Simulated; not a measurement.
# OH on Li(100): change of the work function, part 3 of 5

Wanted: Δφ(θ) for OH/Li(100), starting from the hollow site.

Plane-wave DFT, PBE, built-in PAW (the session's first sound run).

So far, work function, upper face (eV): step 2 (the clean slab) 2.94; step 3 (47 atoms, coverage 0.111 ML, cell 3x3) 2.74.

## (4) Adsorbate added, k-mesh 5×5×1, coverage 0.25 ML

System of this step: OH/Li(100). The cell holds 22 atoms: 20 Li, 1 O and 1 H. Cell: a = 6.980 Å, b = 6.980 Å, c = 26.214 Å, α = 90.0°, β = 90.0°, γ = 90.0°. Vacuum lies along c.

Another coverage, to see how the dipoles act on each other as their distance changes.

Input file input.yaml:

```yaml
crystal:
  lattice:
    - [6.98, 0.0, 0.0]
    - [0.0, 6.98, 0.0]
    - [0.0, 0.0, 26.2144684296]
  atoms:
    - { symbol: Li, position: [0.0, 0.0, 0.3433218577] }
    - { symbol: Li, position: [0.25, 0.25, 0.4098881512] }
    - { symbol: Li, position: [0.0, 0.0, 0.471632473] }
    - { symbol: Li, position: [0.25, 0.25, 0.5333966641] }
    - { symbol: Li, position: [0.0, 0.0, 0.6002207701] }
    - { symbol: Li, position: [0.0, 0.5, 0.3433218577] }
    - { symbol: Li, position: [0.25, 0.75, 0.4098881512] }
    - { symbol: Li, position: [0.0, 0.5, 0.471632473] }
    - { symbol: Li, position: [0.25, 0.75, 0.5333966641] }
    - { symbol: Li, position: [0.0, 0.5, 0.6002207701] }
    - { symbol: Li, position: [0.5, 0.0, 0.3433218577] }
    - { symbol: Li, position: [0.75, 0.25, 0.4098881512] }
    - { symbol: Li, position: [0.5, 0.0, 0.471632473] }
    - { symbol: Li, position: [0.75, 0.25, 0.5333966641] }
    - { symbol: Li, position: [0.5, 0.0, 0.6002207701] }
    - { symbol: Li, position: [0.5, 0.5, 0.3433218577] }
    - { symbol: Li, position: [0.75, 0.75, 0.4098881512] }
    - { symbol: Li, position: [0.5, 0.5, 0.471632473] }
    - { symbol: Li, position: [0.75, 0.75, 0.5333966641] }
    - { symbol: Li, position: [0.5, 0.5, 0.6002207701] }
    - { symbol: O, position: [0.25, 0.25, 0.6192942067] }
    - { symbol: H, position: [0.25, 0.25, 0.6566781423] }
kpoints:
  mp_grid: { grid: [5, 5, 1] }
hamiltonian:
  xc: pbe
scf:
  occupations: { method: fermi_dirac, width: 0.1 }
  convergence: { dr2_threshold: 1.0e-08 }
efield:
  axis: 3
  dipole_correction: true
  ramp_position: 0.97
  ramp_width: 0.06
relax:
  f_tol: 0.02
  max_steps: 60
  constraints: [{ sites: [0, 1, 5, 6, 10, 11, 15, 16] }]
output:
  bader: true
  dos: { projected: true, e_range: [-8, 4] }
  write_potential: true
  write_density: true
  volumetric_format: npy
  elf: true
```

The run is started by

```
dft run input.yaml --threads 4 --pin off --max-ram 6144MiB --backend cpu --events-out ev --progress --plain --runs-dir out
```

Numbers of over 12 decimals in the logs are rounded to 6 here.

What it wrote:

```text
[...]
Crystal: 22 atoms, lattice volume = 1277.179 Å³
Basis set: ecut = 420 eV, 24931 PW (Γ), exchange–correlation on 96×96×360 points (8 copies of the dense FFT grid, shifted against one another)
Bands: 56, of which v1, the nominal top of the filled ones, is band 34 counted from 1 (33 counted from 0)
Symmetry: 8 space group operations
[...]
k-points: 6 of 25
[...]
SCF iter   1: F=—  HF=-4675.826342 eV  |F-HF|=—  |Δ(HF+E_count)|=         —  Δρ=1.34e-3  dr2=8.06e-1  ethr=1.77e-3  p=0.037 e·Å  D=5.18e-3 V/Å  ΔV_dip=-0.14 eV  dr2_dipole=3.47e-1  V_vac-E_F(+/−)=2.63/2.77 eV  ⟨swp⟩=15.0  Hψ=2310  notcnv=0  defer=4
[...]
SCF iter   9: F=-4675.788873 eV  HF=-4675.788873 eV  |F-HF|=1.15e-9  |Δ(HF+E_count)|=   1.92e-8  Δρ=2.10e-7  dr2=8.53e-10  ethr=1.49e-11  p=0.098 e·Å  D=1.39e-2 V/Å  ΔV_dip=-0.36 eV  dr2_dipole=1.05e-12  V_vac-E_F(+/−)=2.58/2.95 eV  ⟨swp⟩=17.7  Hψ=1746  notcnv=0
SCF 1 converged in 9 iterations: F = -4675.788873 eV  dr2 = 8.53e-10
[...]
relax step   1: F+E_penalty+E_count = -4675.78887286 eV  Δ(F+E_penalty+E_count) = +0.000e0 eV  max|allowed force component| = 6.465e-1 eV/Å  Δτ_max = 0.0000 Å  (9 SCF iters, accepted)
[...]
SCF iter   9: F=-4676.187445 eV  HF=-4676.187445 eV  |F-HF|=6.83e-10  |Δ(HF+E_count)|=   2.05e-8  Δρ=1.77e-7  dr2=9.57e-10  ethr=1.49e-11  p=0.121 e·Å  D=1.71e-2 V/Å  ΔV_dip=-0.45 eV  dr2_dipole=8.91e-14  V_vac-E_F(+/−)=2.51/2.96 eV  ⟨swp⟩=16.2  Hψ=1749  notcnv=0
SCF 2 converged in 9 iterations: F = -4676.187445 eV  dr2 = 9.57e-10
[...]
relax step   2: F+E_penalty+E_count = -4676.18744491 eV  Δ(F+E_penalty+E_count) = -3.986e-1 eV  max|allowed force component| = 4.222e-1 eV/Å  Δτ_max = 0.1918 Å  (9 SCF iters, accepted)
[...]
SCF iter   9: F=-4676.334801 eV  HF=-4676.334801 eV  |F-HF|=8.89e-10  |Δ(HF+E_count)|=   3.12e-8  Δρ=2.49e-7  dr2=1.23e-9  ethr=1.49e-11  p=0.105 e·Å  D=1.49e-2 V/Å  ΔV_dip=-0.39 eV  dr2_dipole=3.85e-12  V_vac-E_F(+/−)=2.57/2.96 eV  ⟨swp⟩=16.2  Hψ=1825  notcnv=0
SCF 3 converged in 9 iterations: F = -4676.334801 eV  dr2 = 1.23e-9
[...]
relax step   3: F+E_penalty+E_count = -4676.33480103 eV  Δ(F+E_penalty+E_count) = -1.474e-1 eV  max|allowed force component| = 2.267e-1 eV/Å  Δτ_max = 0.1950 Å  (9 SCF iters, accepted)
[... from here on, the SCF cycles and remarks between the steps are left out ...]
relax step   4: F+E_penalty+E_count = -4676.35128719 eV  Δ(F+E_penalty+E_count) = -1.649e-2 eV  max|allowed force component| = 8.517e-2 eV/Å  Δτ_max = 0.0523 Å  (8 SCF iters, accepted)
relax step   5: F+E_penalty+E_count = -4676.35624134 eV  Δ(F+E_penalty+E_count) = -4.954e-3 eV  max|allowed force component| = 5.186e-2 eV/Å  Δτ_max = 0.0438 Å  (7 SCF iters, accepted)
relax step   6: F+E_penalty+E_count = -4676.36150015 eV  Δ(F+E_penalty+E_count) = -5.259e-3 eV  max|allowed force component| = 5.182e-2 eV/Å  Δτ_max = 0.0564 Å  (8 SCF iters, accepted)
relax step   7: F+E_penalty+E_count = -4676.36384550 eV  Δ(F+E_penalty+E_count) = -2.345e-3 eV  max|allowed force component| = 3.058e-2 eV/Å  Δτ_max = 0.0431 Å  (7 SCF iters, accepted)
relax step   8: F+E_penalty+E_count = -4676.37398373 eV  Δ(F+E_penalty+E_count) = -1.014e-2 eV  max|allowed force component| = 1.335e-1 eV/Å  Δτ_max = 0.1876 Å  (9 SCF iters, accepted)
relax step   9: F+E_penalty+E_count = -4676.37684424 eV  Δ(F+E_penalty+E_count) = -2.861e-3 eV  max|allowed force component| = 1.617e-1 eV/Å  Δτ_max = 0.0999 Å  (8 SCF iters, accepted)
relax step  10: F+E_penalty+E_count = -4676.35712210 eV  Δ(F+E_penalty+E_count) = +1.972e-2 eV  max|allowed force component| = 1.058e0 eV/Å  Δτ_max = 0.0925 Å  (9 SCF iters, rejected (line search))
relax step  11: F+E_penalty+E_count = -4676.37854471 eV  Δ(F+E_penalty+E_count) = -1.700e-3 eV  max|allowed force component| = 1.140e-2 eV/Å  Δτ_max = 0.0235 Å  (8 SCF iters, accepted)
relax step  12: F+E_penalty+E_count = -4676.37871585 eV  Δ(F+E_penalty+E_count) = -1.711e-4 eV  max|allowed force component| = 1.800e-2 eV/Å  Δτ_max = 0.0247 Å  (7 SCF iters, accepted)
SCF iter   1: F=—  HF=-4676.378795 eV  |F-HF|=—  |Δ(HF+E_count)|=         —  Δρ=5.75e-5  dr2=5.49e-4  ethr=1.37e-5  p=0.149 e·Å  D=2.11e-2 V/Å  ΔV_dip=-0.55 eV  dr2_dipole=8.14e-5  V_vac-E_F(+/−)=2.43/2.99 eV  ⟨swp⟩=2.0  Hψ=591  notcnv=0  defer=2
[...]
SCF iter   6: F=-4676.378734 eV  HF=-4676.378734 eV  |F-HF|=1.04e-9  |Δ(HF+E_count)|=   2.53e-8  Δρ=1.90e-7  dr2=1.49e-9  ethr=1.49e-11  p=0.149 e·Å  D=2.11e-2 V/Å  ΔV_dip=-0.55 eV  dr2_dipole=1.59e-10  V_vac-E_F(+/−)=2.43/2.99 eV  ⟨swp⟩=9.3  Hψ=1435  notcnv=0
SCF 13 converged in 6 iterations: F = -4676.378734 eV  dr2 = 1.49e-9
relax step  13: F+E_penalty+E_count = -4676.37873385 eV  Δ(F+E_penalty+E_count) = -1.800e-5 eV  max|allowed force component| = 1.987e-2 eV/Å  Δτ_max = 0.0108 Å  (6 SCF iters, accepted)
[...]
WARN: The input density's exchange-correlation potential varies sharply where the density is thin. Do not read a vacuum level from v_tot or v_xc, or from such a field of the output density. On a cell that repeats whose density bears no net charge and no dipole along the vacuum's axis use v_es (v_loc + v_h of the components); under efield.dipole_correction with no amplitude use v_es + v_field, which holds any external [...]
SCF converged after 6 iterations
Free energy (F): -4676.378734 eV
[...]
Internal energy: -4676.022970 eV  (E = F + TS)
E sigma→0 (E₀):  -4676.200852 eV
Entropy (-TS):   -0.355764 eV (-16.171 meV/atom)
Fermi energy:    -1.331612 eV
Dipole field:    D = 0.021075 V/Å  (p = 0.148753 e·Å, saw-weighted, corrected)
Work function:   Φ+ = 2.4338 eV   Φ− = 2.9862 eV
[...]
--- Forces (eV/Å), atoms counted from 1 ---
  atom   1  Li    -0.00459956    -0.00459956    -0.01212111
  atom   2  Li    -0.00000000     0.00000000     0.03799784
  atom   3  Li     0.00026533     0.00026533     0.00029747
  atom   4  Li     0.00000000     0.00000000    -0.00347685
  atom   5  Li     0.00032605     0.00032605     0.00050522
  atom   6  Li    -0.00459956     0.00459956    -0.01212111
  atom   7  Li    -0.00000000     0.00000000     0.03338144
  atom   8  Li     0.00026533    -0.00026533     0.00029747
  atom   9  Li    -0.00000000     0.00000000    -0.00041151
  atom  10  Li     0.00032605    -0.00032605     0.00050522
  atom  11  Li     0.00459956    -0.00459956    -0.01212111
  atom  12  Li     0.00000000     0.00000000     0.03338144
  atom  13  Li    -0.00026533     0.00026533     0.00029747
  atom  14  Li     0.00000000     0.00000000    -0.00041151
  atom  15  Li    -0.00032605     0.00032605     0.00050522
  atom  16  Li     0.00459956     0.00459956    -0.01212111
  atom  17  Li     0.00000000     0.00000000    -0.05473122
  atom  18  Li    -0.00026533    -0.00026533     0.00029747
  atom  19  Li    -0.00000000     0.00000000    -0.00012638
  atom  20  Li    -0.00032605    -0.00032605     0.00050522
  atom  21  O      0.00000000     0.00000000    -0.01987178
  atom  22  H     -0.00000000     0.00000000     0.01951238
  max |Σ_I F_I| component: 2.98e-5 eV/Å
--- Band table (eV; the first three rows and the last of 6) ---
  k-point 0: bands = [... 30 lower, -2.1998, -1.6221, -1.6221, -1.4990, -1.3594, -1.2690, -0.9958, -0.8015, ... 18 higher]
  k-point 1: bands = [... 30 lower, -2.1198, -1.5196, -1.3470, -1.2942, -1.2508, -1.1158, -1.0538, -1.0216, ... 18 higher]
  k-point 2: bands = [... 30 lower, -1.8836, -1.7032, -1.5382, -1.4724, -1.1913, -1.0223, -0.8712, -0.6973, ... 18 higher]
  k-point 5: bands = [... 30 lower, -2.4529, -2.0309, -1.7215, -1.3557, -1.1529, -0.7541, -0.4736, -0.1973, ... 18 higher]
--- Relaxed structure (13 steps of the walk, 12 accepted, 0 SCFs on fresh bases) ---
  F+E_penalty+E_count = -4676.37873385 eV   max|allowed force component| = 1.987e-2 eV/Å
  atoms:
    - { symbol: Li, position: [0.0, 0.0, 0.343322] }
    - { symbol: Li, position: [0.25, 0.25, 0.409888] }
    - { symbol: Li, position: [-0.011394, -0.011394, 0.475470] }
    - { symbol: Li, position: [0.25, 0.25, 0.522512] }
    - { symbol: Li, position: [0.051746, 0.051746, 0.606242] }
    - { symbol: Li, position: [0.0, 0.5, 0.343322] }
    - { symbol: Li, position: [0.25, 0.75, 0.409888] }
    - { symbol: Li, position: [-0.011394, 0.511394, 0.475470] }
    - { symbol: Li, position: [0.25, 0.75, 0.536990] }
    - { symbol: Li, position: [0.051746, 0.448254, 0.606242] }
    - { symbol: Li, position: [0.5, 0.0, 0.343322] }
    - { symbol: Li, position: [0.75, 0.25, 0.409888] }
    - { symbol: Li, position: [0.511394, -0.011394, 0.475470] }
    - { symbol: Li, position: [0.75, 0.25, 0.536990] }
    - { symbol: Li, position: [0.448254, 0.051746, 0.606242] }
    - { symbol: Li, position: [0.5, 0.5, 0.343322] }
    - { symbol: Li, position: [0.75, 0.75, 0.409888] }
    - { symbol: Li, position: [0.511394, 0.511394, 0.475470] }
    - { symbol: Li, position: [0.75, 0.75, 0.553164] }
    - { symbol: Li, position: [0.448254, 0.448254, 0.606242] }
    - { symbol: O, position: [0.25, 0.25, 0.628038] }
    - { symbol: H, position: [0.25, 0.25, 0.665370] }
--- Bader charges: 22 sites ---
  site symbol  charge [e]  shift [e] shared [e]
     0     Li      0.7660     0.0031    -0.0097
     1     Li      0.7782     0.0005     0.0141
     2     Li      0.7920     0.0004     0.0049
     3     Li      0.7855     0.0004     0.2099
     4     Li      0.7789     0.0003     0.1568
     5     Li      0.7660     0.0031    -0.0097
     6     Li      0.7790     0.0005    -0.0006
     7     Li      0.7920     0.0004     0.0049
     8     Li      0.7555     0.0005     0.0049
     9     Li      0.7789     0.0003     0.1568
    10     Li      0.7660     0.0031    -0.0097
    11     Li      0.7790     0.0005    -0.0006
    12     Li      0.7920     0.0004     0.0049
    13     Li      0.7554     0.0005     0.0049
    14     Li      0.7789     0.0003     0.1568
    15     Li      0.7660     0.0031    -0.0097
    16     Li      0.7757     0.0005    -0.0098
    17     Li      0.7920     0.0004     0.0049
    18     Li      0.7879     0.0007     0.3190
    19     Li      0.7789     0.0003     0.1568
    20      O     -1.6246     0.0002    -1.6340
    21      H      0.5026     0.0010     0.4844
  maxima off the nuclei: 30, with 14.4218 electrons
[...]
charge, to which what the maxima have on the atom's side is counted
  estimated error of the sums over rays = 1.1e-3 e
```

Wall time 5.6 min (4 threads of Arm Neoverse V1, shared host); peak memory 1.9 GiB; 22 min of CPU time.

This run has no spin polarisation although its electron count is odd.

Step by step:

```tsv
step	energy less that of the first step (eV)	largest force component (eV/Å)
1	0.0000	0.6465
2	-0.3986	0.4222
3	-0.5459	0.2267
4	-0.5624	0.0852
5	-0.5674	0.0519
6	-0.5726	0.0518
7	-0.5750	0.0306
8	-0.5851	0.1335
9	-0.5880	0.1617
10	-0.5682	1.0578
11	-0.5897	0.0114
12	-0.5898	0.0180
13	-0.5899	0.0199
```

Relaxation step 10 was tried and not accepted.

The run keeps the 8 symmetry operations that it works with, so distortions that break them were not tested.

The atoms that moved most (Å):

```tsv
atom	dx	dy	dz	length
Li10	0.361	-0.361	0.158	0.535
Li20	-0.361	-0.361	0.158	0.535
Li15	-0.361	0.361	0.158	0.535
Li5	0.361	0.361	0.158	0.535
Li19	0.000	0.000	0.518	0.518
Li4	0.000	0.000	-0.285	0.285
O21	0.000	0.000	0.229	0.229
H22	0.000	0.000	0.228	0.228
```

Final coordinates:

```cif
data_structure
_symmetry_space_group_name_H-M 'P 1'
_symmetry_Int_Tables_number 1
_cell_length_a 6.9800
_cell_length_b 6.9800
_cell_length_c 26.2145
_cell_angle_alpha 90.000
_cell_angle_beta 90.000
_cell_angle_gamma 90.000
_cell_volume 1277.18
loop_
_atom_site_label
_atom_site_type_symbol
_atom_site_fract_x
_atom_site_fract_y
_atom_site_fract_z
_atom_site_occupancy
Li1 Li 0.00000 0.00000 0.34332 1
Li2 Li 0.25000 0.25000 0.40989 1
Li3 Li 0.98861 0.98861 0.47547 1
Li4 Li 0.25000 0.25000 0.52251 1
Li5 Li 0.05175 0.05175 0.60624 1
Li6 Li 0.00000 0.50000 0.34332 1
Li7 Li 0.25000 0.75000 0.40989 1
Li8 Li 0.98861 0.51139 0.47547 1
Li9 Li 0.25000 0.75000 0.53699 1
Li10 Li 0.05175 0.44825 0.60624 1
Li11 Li 0.50000 0.00000 0.34332 1
Li12 Li 0.75000 0.25000 0.40989 1
Li13 Li 0.51139 0.98861 0.47547 1
Li14 Li 0.75000 0.25000 0.53699 1
Li15 Li 0.44825 0.05175 0.60624 1
Li16 Li 0.50000 0.50000 0.34332 1
Li17 Li 0.75000 0.75000 0.40989 1
Li18 Li 0.51139 0.51139 0.47547 1
Li19 Li 0.75000 0.75000 0.55316 1
Li20 Li 0.44825 0.44825 0.60624 1
O21 O 0.25000 0.25000 0.62804 1
H22 H 0.25000 0.25000 0.66537 1
```

Numbers from this step:

```yaml
energy_at_zero_smearing: -4676.2009 eV
work_function_upper_face: 2.434 eV
work_function_lower_face: 2.986 eV
dipole_along_the_normal: 0.1488 e·Å
step_between_the_vacuum_levels: -0.5525 eV
```

The density of states has structure finer than the step of the table below, so its rows give means over 0.25 eV, whole bins alone (the curve runs from -8 to 1.98 eV). Peaks (eV: height): -5.530: 96.6, -1.590: 14.9, -0.900: 21.4, -0.030: 43.1, 1.260: 27.6.

Table of density of states by energy, zero at the Fermi level; means over each step:

energy (eV), density of states (states/eV a cell) and a bar:
```
    -5.75        0.0 
    -5.50       11.6 ########################
    -5.25        0.0 
    -5.00        0.0 
    -4.75        0.0 
    -4.50        0.0 
    -4.25        0.0 
    -4.00        0.0 
    -3.75        0.0 
    -3.50        0.0 
    -3.25        1.2 ###
    -3.00        3.0 ######
    -2.75        3.0 ######
    -2.50        1.7 ####
    -2.25        6.2 #############
    -2.00        5.5 ############
    -1.75        4.2 #########
    -1.50        8.9 ###################
    -1.25        3.7 ########
    -1.00       10.0 #####################
    -0.75        9.4 ####################
    -0.50        6.1 #############
    -0.25        8.0 #################
     0.00       14.2 ##############################
     0.25       13.3 ############################
     0.50       12.2 ##########################
     0.75        8.9 ###################
     1.00        6.4 ##############
     1.25       13.4 ############################
     1.50       10.6 ######################
     1.75        6.5 ##############
```

Projected DOS per atom over height of the atomic layer and energy from the Fermi level. Layers: Li4 Li4 Li4 Li3 Li Li4 O H from below.

Values in states/eV, 22 rows by 8 columns, each cell a mean:
```
0.1 0.1 0.1 0.1 0.1 0.1 0.1 0.1
0.1 0.1 0.2 0.2 0.3 0.2 0.2 0.5
0.2 0.1 0.1 0.1 0.1 0.2 0.0 0.0
0.4 0.3 0.3 0.3 0.2 0.4 0.1 0.0
0.5 0.4 0.3 0.4 0.2 0.4 0.1 0.0
0.4 0.3 0.2 0.2 0.3 0.3 0.1 0.0
0.5 0.4 0.5 0.4 0.4 0.3 0.1 0.0
0.3 0.3 0.3 0.4 0.3 0.2 0.1 0.0
0.2 0.3 0.2 0.3 0.3 0.1 0.0 0.0
0.2 0.3 0.2 0.3 0.3 0.1 0.0 0.0
0.1 0.2 0.2 0.2 0.1 0.0 0.0 0.0
0.0 0.1 0.1 0.1 0.1 0.0 0.0 0.0
0.0 0.0 0.0 0.0 0.0 0.0 0.0 0.0
0.0 0.0 0.0 0.0 0.0 0.0 0.0 0.0
0.0 0.0 0.0 0.0 0.0 0.0 0.0 0.0
0.0 0.0 0.0 0.0 0.0 0.0 0.0 0.0
0.0 0.0 0.0 0.0 0.0 0.1 8.2 0.0
0.0 0.0 0.0 0.0 0.0 0.0 0.0 0.0
0.0 0.0 0.0 0.0 0.0 0.0 0.0 0.0
0.0 0.0 0.0 0.0 0.0 0.0 0.0 0.0
0.0 0.0 0.0 0.0 0.0 0.0 0.0 0.0
0.0 0.0 0.0 0.0 0.0 0.0 0.0 0.0
```
Columns: height of the atomic layer (Å) from 9 to 17.4 (not evenly spaced); rows upwards: energy from the Fermi level (eV) from -7.96 to 1.95.

ELF in the ca plane at fractional y = 0.250, with atoms of Li and O and H within 0.2 Å of it. It is the smooth field of the valence electrons, not physical close to the nuclei.

Values in units of 1e-1, 10 rows by 16 columns, each cell a mean:
```
7.4 4.7 4.7 6.8 6.0 5.1 6.3 3.7 1.6 0.6 0.2 0.0 0.0 0.0 0.0 0.0
5.9 2.1 1.9 6.4 2.3 2.6 5.0 7.4 5.2 2.0 0.4 0.1 0.0 0.0 0.0 0.0
4.8 5.3 4.0 5.8 2.8 7.1 3.8 7.7 6.3 2.7 0.5 0.1 0.0 0.0 0.0 0.0
6.4 1.6 1.9 6.6 3.0 1.5 5.8 6.8 4.3 1.6 0.4 0.1 0.0 0.0 0.0 0.0
7.6 5.9 5.6 6.8 6.8 6.6 5.6 2.4 0.9 0.4 0.2 0.0 0.0 0.0 0.0 0.0
7.6 4.9 4.8 6.7 5.5 5.4 2.3 3.5 1.8 0.4 0.1 0.0 0.0 0.0 0.0 0.0
6.0 2.1 1.9 5.0 2.1 1.5 2.5 7.8 6.7 3.1 0.2 0.1 0.0 0.0 0.0 0.0
4.9 5.4 4.0 3.6 5.5 3.7 3.0 6.4 8.8 5.4 0.2 0.1 0.0 0.0 0.0 0.0
6.7 1.7 1.9 5.7 1.8 1.6 2.1 7.3 5.0 1.9 0.1 0.1 0.0 0.0 0.0 0.0
7.7 5.9 5.5 6.7 6.5 6.5 3.0 2.2 1.2 0.3 0.1 0.0 0.0 0.0 0.0 0.0
```
Columns run along c (16.0 Å, from fractional 0.34 to 0.95 of the cell), rows up along a (7.0 Å). Atoms in or near the plane, at fractional coordinates: Li at (0.41, 0.25), Li at (0.52, 0.25), Li at (0.41, 0.75), Li at (0.54, 0.75), O at (0.63, 0.25), H at (0.67, 0.25).

Valence density in the ca plane at fractional y = 0.250, with atoms of Li and O and H within 0.2 Å of it. It is the smooth field of the valence electrons, not physical close to the nuclei.

Ten steps, logarithmic in the rise over the least value, from '0' (0.0 e/Å³) to '9' (7.1 e/Å³), each cell a mean:
```
11111111111111111110000000000000000000000000
11111111111111111110000000000000000000000000
01112211111111211110000000000000000000000000
01126851111116861110000000000000000000000000
01148972111128982110000000000000000000000000
01126841111116761110000000000000000000000000
01111111111111211110000000000000000000000000
11111111111111111110000000000000000000000000
11111111111111111110000000000000000000000000
11111111111111111111110000000000000000000000
11111111111111111111221100000000000000000000
11111111111111111113443210000000000000000000
01114521111135311135776431000000000000000000
01138961111279720137998652000000000000000000
01138961111279720137998652000000000000000000
01114521111145311125776431000000000000000000
11111111111111111113443210000000000000000000
11111111111111111111221100000000000000000000
11111111111111111111100000000000000000000000
```
Columns run along c (16.0 Å, from fractional 0.34 to 0.95 of the cell), rows up along a (7.0 Å). Atoms in or near the plane, at fractional coordinates: Li at (0.41, 0.25), Li at (0.52, 0.25), Li at (0.41, 0.75), Li at (0.54, 0.75), O at (0.63, 0.25), H at (0.67, 0.25).

Electrostatic potential energy in the ca plane at fractional y = 0.250, with atoms of Li and O and H within 0.2 Å of it. With pseudopotentials it is smooth inside the atoms' cores, unlike the true potential.

Ten even steps from '0' (-28 eV) to '9' (2 eV), each cell a mean:
```
99999999999999999999999999999999999999999999
99999998999999998999999999999999999999999999
99999876789999876689999999999999999999999999
99999720279999730168999999999999999999999999
99998600068999710048999999999999999999999999
99999720279999730168999999999999999999999999
99999876789999876789999999999999999999999999
99999998999999999999999999999999999999999999
99999999999999999999999999999999999999999999
99999999999999999999989999999999999999999999
99999999999999999999999999999999999999999999
99999988899999888899999899999999999999999999
99999842589998524789983147789999999999999999
99998600168986100589940000068999999999999999
99998600168986100589940001178999999999999999
99999843589998534789983147789999999999999999
99999988899999888899998899999999999999999999
99999999999999999999999999999999999999999999
99999999999999999999988999999999999999999999
```
Columns run along c (16.0 Å, from fractional 0.31 to 0.92 of the cell; values clipped at the 3rd and 97th percentile), rows up along a (7.0 Å). Atoms in or near the plane, at fractional coordinates: Li at (0.41, 0.25), Li at (0.52, 0.25), Li at (0.41, 0.75), Li at (0.54, 0.75), O at (0.63, 0.25), H at (0.67, 0.25).

The relaxation took 13 steps and lowered the energy by 0.59 eV; the largest force on the free atoms ends at 0.020 eV/Å.

By hand: a sheet of dipoles makes a step −p/(ε₀A) in the electron's potential. With e/ε₀ = 180.95 V·Å, p = 0.1488 e·Å and A = 48.72 Å², that is −180.95 × (0.1488) / 48.72 = -0.552 eV, and the two vacuum levels of the run differ by -0.552 eV.

The covered face has 2.43 eV, -0.50 eV against the clean one; the bare back face has moved by +0.05 eV, a measure of how thin the slab is.

[end of part 3 of 5]

[Logs are printed without paths, hosts, clocks, repeated set-up lines and the standing remarks that a program may print on its own settings, such as how far it seeks lower states.]

[Hosts, paths, dates, database ids (printed as entryN), source tags and the programs' standing remarks are cut or masked in the printed files.]

[Maps of the electrostatic potential energy from the program leave out the sawtooth potential of an applied field or a dipole correction, so their vacuum need not be flat; planar profiles and work functions include it.]

[The density of states shown here was stored with 400 of the rows of the run's finer table, so its peaks can read low, often by over a quarter, or be missed, and its means over a window can be off by a tenth or more.]
